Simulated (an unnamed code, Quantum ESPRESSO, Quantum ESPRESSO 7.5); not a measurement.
# Al(111), 4 layers, one monolayer of Na on fcc sites: capacitance across a vacuum gap

Wanted: the capacitance of Al(111), 4 layers, one monolayer of Na on fcc sites by the effective screening medium.

Calculated with Quantum ESPRESSO 7.5; plane-wave DFT, PBE, GBRV ultrasoft pseudopotentials (geometry by the unnamed code with PAW datasets; geometry under PBE).

## Step 1: The structure

The cell holds 5 atoms: 4 Al and 1 Na. Cell: a = 2.864 Å, b = 2.864 Å, c = 25.015 Å, α = 90.0°, β = 90.0°, γ = 60.0°. It derives from Al. Vacuum lies along c.

## Step 2: Geometry from the unnamed code

A relaxation in the unnamed code fixes the structure of this slab for the runs on it.

input.yaml

```yaml
crystal:
  lattice:
    - [2.8637824638, 0.0, 0.0]
    - [1.4318912319, 2.4801083646, 0.0]
    - [0.0, 0.0, 25.0148057707]
  atoms:
    - { symbol: Al, position: [0.0, 0.0, 0.3118153333] }
    - { symbol: Al, position: [0.3333333333, 0.3333333333, 0.405290718] }
    - { symbol: Al, position: [0.6666666667, 0.6666666667, 0.4987661026] }
    - { symbol: Al, position: [0.0, 0.0, 0.5922414872] }
    - { symbol: Na, position: [0.3333333333, 0.3333333333, 0.6860211226] }
kpoints:
  mp_grid: { grid: [12, 12, 1] }
hamiltonian:
  xc: pbe
scf:
  occupations: { method: fermi_dirac, width: 0.1 }
  convergence: { dr2_threshold: 1.0e-08 }
efield:
  axis: 3
  dipole_correction: true
  ramp_position: 0.97
  ramp_width: 0.04
relax:
  f_tol: 0.01
  constraints: [{ sites: [0, 1] }]
output:
  write_potential: true
  write_density: true
  volumetric_format: npy
```

Command:

```sh
> dft run input.yaml --threads 2 --pin off --max-ram 4096MiB --backend cpu --events-out ev --progress --plain --runs-dir out
```

Numbers of over 12 decimals in the logs are rounded to 6 here.

Output:

```text
Engine: dft, x86_64-unknown-linux-gnu
Pseudopotentials: kind: paw
Pseudopotential: Al, paw, valence charge 3, recommended cutoff 420 eV (normal), Al.paw
Pseudopotential: Na, paw, valence charge 9, recommended cutoff 420 eV (normal), Na.paw
Functional definition: PBE
  parameter kappa = 0.804
  parameter beta = 0.066725
  exchange = pbe_x(kappa = kappa, mu = beta*pi^2/3)
  correlation = pbe_c(beta = beta)
Crystal: 5 atoms, lattice volume = 177.667 Å³
Basis set: ecut = 420 eV, 3467 PW (Γ), exchange–correlation on 40×40×360 points (8 copies of the dense FFT grid, shifted against one another)
Bands: 16, of which v1, the nominal top of the filled ones, is band 11 counted from 1 (10 counted from 0)
Symmetry: 6 space group operations
Space group: P3m1 (ITA 156), of the structure as read, at distance tolerance 5.6e-5 Å
k-points: 19 of 144 (time reversal used)
Non-local potential: Al, projectors of the file, l = 0: 2, l = 1: 2, l = 2: 1
Non-local potential: Na, projectors of the file, l = 0: 3, l = 1: 2, l = 2: 1
PAW form: soft (Blöchl's): semilocal exchange-correlation on the pseudo side does not see the compensation charge
PAW one-centre angular grid: Al, 110 points (default); XC on 64 Gauss nodes
PAW one-centre angular grid: Na, 110 points (default); XC on 64 Gauss nodes
Initial density: superposition of atomic densities (neutral atoms: chi_scale 0, normalization atom), corrected by the library's trained network
Initial wavefunctions: pseudopotential atomic-orbital guess
Functional: x = pbe(κ = 0.804, μ = 0.219515), c = pbe(β = 0.066725)
SCF iter   1: F=—  HF=-3635.263861 eV  |F-HF|=—  |Δ(HF+E_count)|=         —  Δρ=4.29e-3  dr2=2.52e0  ethr=1.77e-3  p=0.043 e·Å  D=4.37e-2 V/Å  ΔV_dip=-1.09 eV  dr2_dipole=1.98e0  V_vac-E_F(+/−)=3.14/4.24 eV  ⟨swp⟩=8.6  Hψ=2170  notcnv=0
efield: sawtooth ramp at fractional position 0.9700 (set: `efield.ramp_position`, or a place that a band, a saddle search or an elastic batch's reference lends), width 0.0400; the density the first Hamiltonian is built on has a dipole p = 0.043 e·Å; the dipole correction subtracts the counter field D = 4.37e-2 V/Å, which shifts the + side's vacuum level by -1.09 eV against the − side's; the planar-averaged density in the ramp window peaks in size at 5.8e-5 e/Å³
preconditioner: auto → LDOS  [metal: Δε(μ)=0.109 eV  Ē_g=6.426 eV  σ=0.100 eV  W_gap=0.26  n_scr=14 (ndim 8)  ℏωp=10.0 eV  f_vac=0.436  D(μ)=2.55/eV (n_scr^D=12)  β→1.0]
SCF iter   2: F=—  HF=-3635.196416 eV  |F-HF|=—  |Δ(HF+E_count)|=   6.74e-2  Δρ=1.12e-3  dr2=3.31e-2  ethr=1.77e-3  p=0.028 e·Å  D=2.84e-2 V/Å  ΔV_dip=-0.71 eV  dr2_dipole=1.23e-2  V_vac-E_F(+/−)=3.40/4.12 eV  ⟨swp⟩=1.6  Hψ=488  notcnv=0
SCF iter   3: F=—  HF=-3635.196220 eV  |F-HF|=—  |Δ(HF+E_count)|=   1.96e-4  Δρ=3.71e-4  dr2=2.41e-3  ethr=1.57e-4  p=0.027 e·Å  D=2.77e-2 V/Å  ΔV_dip=-0.69 eV  dr2_dipole=1.79e-3  V_vac-E_F(+/−)=3.38/4.07 eV  ⟨swp⟩=1.7  Hψ=358  notcnv=0
SCF iter   4: F=—  HF=-3635.196271 eV  |F-HF|=—  |Δ(HF+E_count)|=   5.11e-5  Δρ=6.67e-5  dr2=3.27e-5  ethr=1.15e-5  p=0.026 e·Å  D=2.67e-2 V/Å  ΔV_dip=-0.67 eV  dr2_dipole=1.52e-6  V_vac-E_F(+/−)=3.39/4.06 eV  ⟨swp⟩=1.5  Hψ=347  notcnv=0
SCF iter   5: F=—  HF=-3635.196276 eV  |F-HF|=—  |Δ(HF+E_count)|=   4.96e-6  Δρ=1.84e-5  dr2=3.66e-6  ethr=1.56e-7  p=0.026 e·Å  D=2.65e-2 V/Å  ΔV_dip=-0.66 eV  dr2_dipole=1.08e-7  V_vac-E_F(+/−)=3.39/4.06 eV  ⟨swp⟩=2.3  Hψ=455  notcnv=0
SCF iter   6: F=—  HF=-3635.196279 eV  |F-HF|=—  |Δ(HF+E_count)|=   2.96e-6  Δρ=6.76e-6  dr2=2.32e-7  ethr=1.74e-8  p=0.026 e·Å  D=2.64e-2 V/Å  ΔV_dip=-0.66 eV  dr2_dipole=2.37e-9  V_vac-E_F(+/−)=3.39/4.05 eV  ⟨swp⟩=2.4  Hψ=437  notcnv=0
SCF iter   7: F=—  HF=-3635.196279 eV  |F-HF|=—  |Δ(HF+E_count)|=   6.71e-8  Δρ=2.10e-6  dr2=3.76e-8  ethr=1.10e-9  p=0.026 e·Å  D=2.64e-2 V/Å  ΔV_dip=-0.66 eV  dr2_dipole=2.37e-9  V_vac-E_F(+/−)=3.39/4.05 eV  ⟨swp⟩=2.6  Hψ=484  notcnv=0
SCF iter   8: F=-3635.196279 eV  HF=-3635.196279 eV  |F-HF|=3.00e-9  |Δ(HF+E_count)|=   3.48e-9  Δρ=7.16e-7  dr2=4.27e-9  ethr=4.76e-11  p=0.026 e·Å  D=2.63e-2 V/Å  ΔV_dip=-0.66 eV  dr2_dipole=1.73e-9  V_vac-E_F(+/−)=3.39/4.05 eV  ⟨swp⟩=9.1  Hψ=1876  notcnv=0
SCF 1 converged in 8 iterations: F = -3635.196279 eV  dr2 = 4.27e-9
  greatest PAW one-centre occupation: 0.999 electrons in one spin orbital (limit 2), on the Na atom at site 4 (counted from 0), in its partial waves of l = 0
relax step   1: F+E_penalty+E_count = -3635.19627924 eV  Δ(F+E_penalty+E_count) = +0.000e0 eV  max|allowed force component| = 9.997e-1 eV/Å  Δτ_max = 0.0000 Å  (8 SCF iters, accepted)
Initial density: handed on by an earlier stage of this run
Initial wavefunctions: those handed on with the density
iter 1 solved again at ethr=1.99e-3 eV; its pass at ethr=3.10e-3 eV (dr2=4.19e-1 eV) is discarded
SCF iter   1: F=—  HF=-3635.417894 eV  |F-HF|=—  |Δ(HF+E_count)|=         —  Δρ=4.19e-3  dr2=3.84e-1  ethr=1.99e-3  p=0.026 e·Å  D=2.63e-2 V/Å  ΔV_dip=-0.66 eV  dr2_dipole=3.87e-2  V_vac-E_F(+/−)=3.37/4.03 eV  ⟨swp⟩=1.0  Hψ=1840  notcnv=0
efield: sawtooth ramp at fractional position 0.9700 (set: `efield.ramp_position`, or a place that a band, a saddle search or an elastic batch's reference lends), width 0.0400; the density the first Hamiltonian is built on has a dipole p = 0.026 e·Å; the dipole correction subtracts the counter field D = 2.63e-2 V/Å, which shifts the + side's vacuum level by -0.66 eV against the − side's; the planar-averaged density in the ramp window peaks in size at 8.0e-6 e/Å³
preconditioner: auto → LDOS  [metal: Δε(μ)=0.093 eV  Ē_g=6.490 eV  σ=0.100 eV  W_gap=0.22  n_scr=14 (ndim 8)  ℏωp=10.0 eV  f_vac=0.428  D(μ)=2.17/eV (n_scr^D=10)  β→1.0]
SCF iter   2: F=—  HF=-3635.379356 eV  |F-HF|=—  |Δ(HF+E_count)|=   3.85e-2  Δρ=2.01e-3  dr2=2.99e-2  ethr=1.83e-3  p=0.023 e·Å  D=2.32e-2 V/Å  ΔV_dip=-0.58 eV  dr2_dipole=2.00e-4  V_vac-E_F(+/−)=3.46/4.04 eV  ⟨swp⟩=2.1  Hψ=428  notcnv=0
SCF iter   3: F=—  HF=-3635.378821 eV  |F-HF|=—  |Δ(HF+E_count)|=   5.35e-4  Δρ=5.67e-4  dr2=2.88e-3  ethr=1.43e-4  p=0.024 e·Å  D=2.43e-2 V/Å  ΔV_dip=-0.61 eV  dr2_dipole=2.51e-4  V_vac-E_F(+/−)=3.44/4.05 eV  ⟨swp⟩=2.2  Hψ=469  notcnv=0
SCF iter   4: F=—  HF=-3635.378282 eV  |F-HF|=—  |Δ(HF+E_count)|=   5.40e-4  Δρ=1.23e-4  dr2=1.90e-4  ethr=1.37e-5  p=0.024 e·Å  D=2.42e-2 V/Å  ΔV_dip=-0.60 eV  dr2_dipole=8.87e-5  V_vac-E_F(+/−)=3.44/4.05 eV  ⟨swp⟩=2.2  Hψ=443  notcnv=0
[...]
eigensolver tolerance schedule: the retry pair's looser diagonalisation over-reported the residual by 0.46 of it (diagonalisation noise at 0.12 of the residual, at the tolerance the schedule requests for it); recorded, not acted on — ethr = c·dr2/N_el stays at c = 1.0e-1
preconditioner: auto → LDOS  [metal: Δε(μ)=0.031 eV  Ē_g=6.429 eV  σ=0.100 eV  W_gap=0.08  n_scr=14 (ndim 8)  ℏωp=10.0 eV  f_vac=0.422  D(μ)=2.16/eV (n_scr^D=10)  β→1.0]
SCF iter   2: F=—  HF=-3635.400152 eV  |F-HF|=—  |Δ(HF+E_count)|=   6.16e-3  Δρ=5.09e-4  dr2=2.41e-3  ethr=3.91e-4  p=0.023 e·Å  D=2.32e-2 V/Å  ΔV_dip=-0.58 eV  dr2_dipole=5.65e-4  V_vac-E_F(+/−)=3.47/4.05 eV  ⟨swp⟩=1.3  Hψ=323  notcnv=0
SCF iter   3: F=—  HF=-3635.400092 eV  |F-HF|=—  |Δ(HF+E_count)|=   6.07e-5  Δρ=1.93e-4  dr2=1.87e-4  ethr=1.15e-5  p=0.024 e·Å  D=2.40e-2 V/Å  ΔV_dip=-0.60 eV  dr2_dipole=7.11e-6  V_vac-E_F(+/−)=3.46/4.06 eV  ⟨swp⟩=2.7  Hψ=516  notcnv=0
SCF iter   4: F=—  HF=-3635.400070 eV  |F-HF|=—  |Δ(HF+E_count)|=   2.16e-5  Δρ=6.48e-5  dr2=8.76e-6  ethr=8.92e-7  p=0.024 e·Å  D=2.40e-2 V/Å  ΔV_dip=-0.60 eV  dr2_dipole=8.29e-7  V_vac-E_F(+/−)=3.46/4.06 eV  ⟨swp⟩=2.0  Hψ=482  notcnv=0
SCF iter   5: F=—  HF=-3635.400088 eV  |F-HF|=—  |Δ(HF+E_count)|=   1.82e-5  Δρ=1.17e-5  dr2=3.79e-7  ethr=4.17e-8  p=0.024 e·Å  D=2.41e-2 V/Å  ΔV_dip=-0.60 eV  dr2_dipole=3.83e-8  V_vac-E_F(+/−)=3.46/4.06 eV  ⟨swp⟩=2.0  Hψ=512  notcnv=0
SCF iter   6: F=—  HF=-3635.400088 eV  |F-HF|=—  |Δ(HF+E_count)|=   6.43e-8  Δρ=2.65e-6  dr2=5.08e-8  ethr=1.80e-9  p=0.024 e·Å  D=2.41e-2 V/Å  ΔV_dip=-0.60 eV  dr2_dipole=7.72e-9  V_vac-E_F(+/−)=3.46/4.06 eV  ⟨swp⟩=2.0  Hψ=470  notcnv=0
SCF iter   7: F=-3635.400088 eV  HF=-3635.400088 eV  |F-HF|=7.19e-11  |Δ(HF+E_count)|=   2.47e-8  Δρ=5.59e-7  dr2=2.69e-9  ethr=4.76e-11  p=0.024 e·Å  D=2.42e-2 V/Å  ΔV_dip=-0.60 eV  dr2_dipole=1.05e-9  V_vac-E_F(+/−)=3.46/4.06 eV  ⟨swp⟩=9.5  Hψ=1856  notcnv=0
SCF 3 converged in 7 iterations: F = -3635.400088 eV  dr2 = 2.69e-9
relax step   3: F+E_penalty+E_count = -3635.40008824 eV  Δ(F+E_penalty+E_count) = -2.182e-2 eV  max|allowed force component| = 2.984e-2 eV/Å  Δτ_max = 0.1942 Å  (7 SCF iters, accepted)
[...]
relax step   4: F+E_penalty+E_count = -3635.40169521 eV  Δ(F+E_penalty+E_count) = -1.607e-3 eV  max|allowed force component| = 4.046e-3 eV/Å  Δτ_max = 0.0715 Å  (7 SCF iters, accepted)
SCF iter   1: F=—  HF=-3635.401757 eV  |F-HF|=—  |Δ(HF+E_count)|=         —  Δρ=1.15e-4  dr2=3.54e-4  ethr=9.96e-6  p=0.024 e·Å  D=2.43e-2 V/Å  ΔV_dip=-0.61 eV  dr2_dipole=4.48e-5  V_vac-E_F(+/−)=3.47/4.07 eV  ⟨swp⟩=2.3  Hψ=835  notcnv=0
efield: sawtooth ramp at fractional position 0.9700 (set: `efield.ramp_position`, or a place that a band, a saddle search or an elastic batch's reference lends), width 0.0400; the density the first Hamiltonian is built on has a dipole p = 0.024 e·Å; the dipole correction subtracts the counter field D = 2.43e-2 V/Å, which shifts the + side's vacuum level by -0.61 eV against the − side's; the planar-averaged density in the ramp window peaks in size at 8.0e-6 e/Å³
preconditioner: auto → LDOS  [metal: Δε(μ)=0.065 eV  Ē_g=6.422 eV  σ=0.100 eV  W_gap=0.16  n_scr=14 (ndim 8)  ℏωp=10.0 eV  f_vac=0.418  D(μ)=2.27/eV (n_scr^D=12)  β→1.0]
SCF iter   2: F=—  HF=-3635.401734 eV  |F-HF|=—  |Δ(HF+E_count)|=   2.24e-5  Δρ=3.13e-5  dr2=1.68e-5  ethr=1.69e-6  p=0.024 e·Å  D=2.43e-2 V/Å  ΔV_dip=-0.61 eV  dr2_dipole=9.69e-6  V_vac-E_F(+/−)=3.47/4.08 eV  ⟨swp⟩=1.4  Hψ=464  notcnv=0
SCF iter   3: F=—  HF=-3635.401718 eV  |F-HF|=—  |Δ(HF+E_count)|=   1.61e-5  Δρ=1.55e-5  dr2=1.97e-6  ethr=8.01e-8  p=0.024 e·Å  D=2.43e-2 V/Å  ΔV_dip=-0.61 eV  dr2_dipole=3.98e-8  V_vac-E_F(+/−)=3.47/4.08 eV  ⟨swp⟩=2.1  Hψ=409  notcnv=0
SCF iter   4: F=—  HF=-3635.401722 eV  |F-HF|=—  |Δ(HF+E_count)|=   3.54e-6  Δρ=1.98e-6  dr2=2.15e-8  ethr=9.39e-9  p=0.024 e·Å  D=2.43e-2 V/Å  ΔV_dip=-0.61 eV  dr2_dipole=1.11e-9  V_vac-E_F(+/−)=3.47/4.08 eV  ⟨swp⟩=2.0  Hψ=396  notcnv=0
SCF iter   5: F=-3635.401722 eV  HF=-3635.401722 eV  |F-HF|=1.20e-9  |Δ(HF+E_count)|=   1.19e-8  Δρ=7.87e-7  dr2=1.98e-9  ethr=4.76e-11  p=0.024 e·Å  D=2.43e-2 V/Å  ΔV_dip=-0.61 eV  dr2_dipole=6.06e-11  V_vac-E_F(+/−)=3.47/4.08 eV  ⟨swp⟩=9.3  Hψ=1930  notcnv=0
SCF 5 converged in 5 iterations: F = -3635.401722 eV  dr2 = 1.98e-9
relax step   5: F+E_penalty+E_count = -3635.40172192 eV  Δ(F+E_penalty+E_count) = -2.671e-5 eV  max|allowed force component| = 1.175e-3 eV/Å  Δτ_max = 0.0086 Å  (5 SCF iters, accepted)
NSCF: frozen V_eff on 19 k-points
the band table was solved once a step of the walk had ended and its energy, with any forces and stress, was formed, with the checks that follow a solve (2323 applications of the Hamiltonian). They found nothing against the state; the energy, forces and stress were not computed again (output.eigenvalues in the input reference)
WARN: The output density's exchange-correlation potential varies sharply where the density is thin. Do not read a vacuum level from v_tot or v_xc, or from such a field of the output density. On a cell that repeats whose density bears no net charge and no dipole along the vacuum's axis use v_es (v_loc + v_h of the components); under efield.dipole_correction with no amplitude use v_es + v_field, which holds any externa [...]
SCF converged after 5 iterations
Free energy (F): -3635.401722 eV
Harris-Foulkes:  -3635.401722 eV  (|F-HF|=1.20e-9)
Internal energy: -3635.327050 eV  (E = F + TS)
E sigma→0 (E₀):  -3635.364386 eV
Entropy (-TS):   -0.074672 eV (-14.934 meV/atom)
Fermi energy:    1.666959 eV
Dipole field:    D = 0.024330 V/Å  (p = 0.023888 e·Å, saw-weighted, corrected)
Work function:   Φ+ = 3.4693 eV   Φ− = 4.0781 eV
Levels:          The Fermi level and band energies are counted from a zero that moves with the ramp; work functions are not
--- Per-component energies (eV) ---
  E_band       = -274.045482
  E_kinetic    = 209.789675
  E_local      = -7242.506204  (includes V_loc(G=0)·N_el)
  E_nonlocal   = 157.348372
  E_hartree    = 3410.189798
  E_xc         = -196.370844
  E_vxc        = -163.867004  (∫ρ·V_xc dr)
  E_paw        = -2132.391524  (= ΣΔE_a)
  E_vpaw       = -54.298876  (= ΣTr[D̂ρ^β])
  E_aug_tail   = -0.000037  (compensation charges beyond the density's cutoff)
  E_efield     = 0.000291  (sawtooth field / dipole correction)
  E_vefield    = -0.892050  (∫n·V_field dr)
  E_ewald      = 2158.613423
  E_smearing   = -0.074672  (= −TS)
  E_closure    = -0.000000  (closes the sum)
  Σ components = -3635.401722   (vs F -3635.401722, Δ=0.00e0)
--- Forces (eV/Å), atoms counted from 1 ---
  atom   1  Al    -0.00000000     0.00000000    -0.01395854
  atom   2  Al     0.00000000     0.00000000     0.01409260
  atom   3  Al     0.00000000     0.00000000    -0.00098770
  atom   4  Al     0.00000000    -0.00000000     0.00117496
  atom   5  Na    -0.00000000     0.00000000    -0.00032688
  max |Σ_I F_I| component: 5.57e-6 eV/Å
--- Band table (eV; the first three rows and the last of 19) ---
  k-point 0: bands = [... 7 lower, -4.3680, -2.2206, -0.5922, 1.1645, 3.1739, 4.5124, 5.4978, 5.7608, ... 1 higher]
  k-point 1: bands = [... 7 lower, -4.2035, -2.0587, -0.4223, 1.3192, 3.3298, 4.6748, 5.6578, 5.9241, ... 1 higher]
  k-point 2: bands = [... 7 lower, -3.7120, -1.5756, 0.0825, 1.7786, 3.7841, 5.1459, 6.1008, 6.3796, ... 1 higher]
  k-point 18: bands = [... 7 lower, -0.4412, -0.4086, -0.2905, 0.9383, 1.0288, 1.8570, 3.1490, 3.5506, ... 1 higher]
--- Relaxed structure (5 steps of the walk, 5 accepted, 0 SCFs on fresh bases) ---
  F+E_penalty+E_count = -3635.40172192 eV   max|allowed force component| = 1.175e-3 eV/Å
  atoms:
    - { symbol: Al, position: [-1.480297366145334e-17, -1.4802973661453342e-17, 0.311815] }
    - { symbol: Al, position: [0.333333, 0.333333, 0.405291] }
    - { symbol: Al, position: [0.666667, 0.666667, 0.497114] }
    - { symbol: Al, position: [-1.4802973661453336e-17, -1.4802973661453345e-17, 0.590359] }
    - { symbol: Na, position: [0.333333, 0.333333, 0.704772] }
```

It took 8.1 s on 2 threads of Intel Xeon Platinum 8375C at 2.90GHz (Ice Lake), shared host; peak memory 0.46 GiB.

Step by step:

```csv
step,energy less that of the first step (eV),largest force component (eV/Å)
1,0.0000,0.9997
2,-0.1820,0.2166
3,-0.2038,0.0298
4,-0.2054,0.0040
5,-0.2054,0.0012
```

Forces are held to the 6 operations that the run works with; a distortion that breaks them can't arise in this run.

The atoms that moved most (Å):

```csv
atom,dx,dy,dz,length
Na5,0.000,0.000,0.469,0.469
Al4,0.000,0.000,-0.047,0.047
Al3,0.000,0.000,-0.041,0.041
```

The relaxed structure:

```xyz
5
Lattice="2.8638 0.0000 0.0000 1.4319 2.4801 0.0000 0.0000 0.0000 25.0148" Properties=species:S:1:pos:R:3
Al    0.0000    0.0000    7.8000
Al    1.4319    0.8267   10.1383
Al    2.8638    1.6534   12.4352
Al    0.0000    0.0000   14.7677
Na    1.4319    0.8267   17.6297
```

The relaxation lowers the energy by 41 meV an atom. Held were the atoms numbered 1 and 2; the forces quoted are those on the free ones.

Numbers from this step:

| Quantity | Value |
| --- | --- |
| free energy | -3635.4017 eV |
| energy at zero smearing | -3635.3644 eV |
| smearing term TS | 0.07467 eV |
| Fermi energy | 1.667 eV |
| symmetry operations | 6 |
| work function of the upper face | 3.469 eV |
| work function of the lower face | 4.078 eV |
| dipole along the normal | 0.02389 e·Å |

(Part 1 of 6 ends here.)

[Logs are printed without paths, hosts, clocks, repeated set-up lines and the standing remarks that a program may print on its own settings, such as how far it seeks lower states.]

[Hosts, paths, dates, database ids (printed as entryN), source tags and the programs' standing remarks are cut or masked in the printed files.]

[Maps of the electrostatic potential energy from the unnamed code leave out the sawtooth potential of an applied field or a dipole correction, so their vacuum need not be flat; planar profiles and work functions include it.]
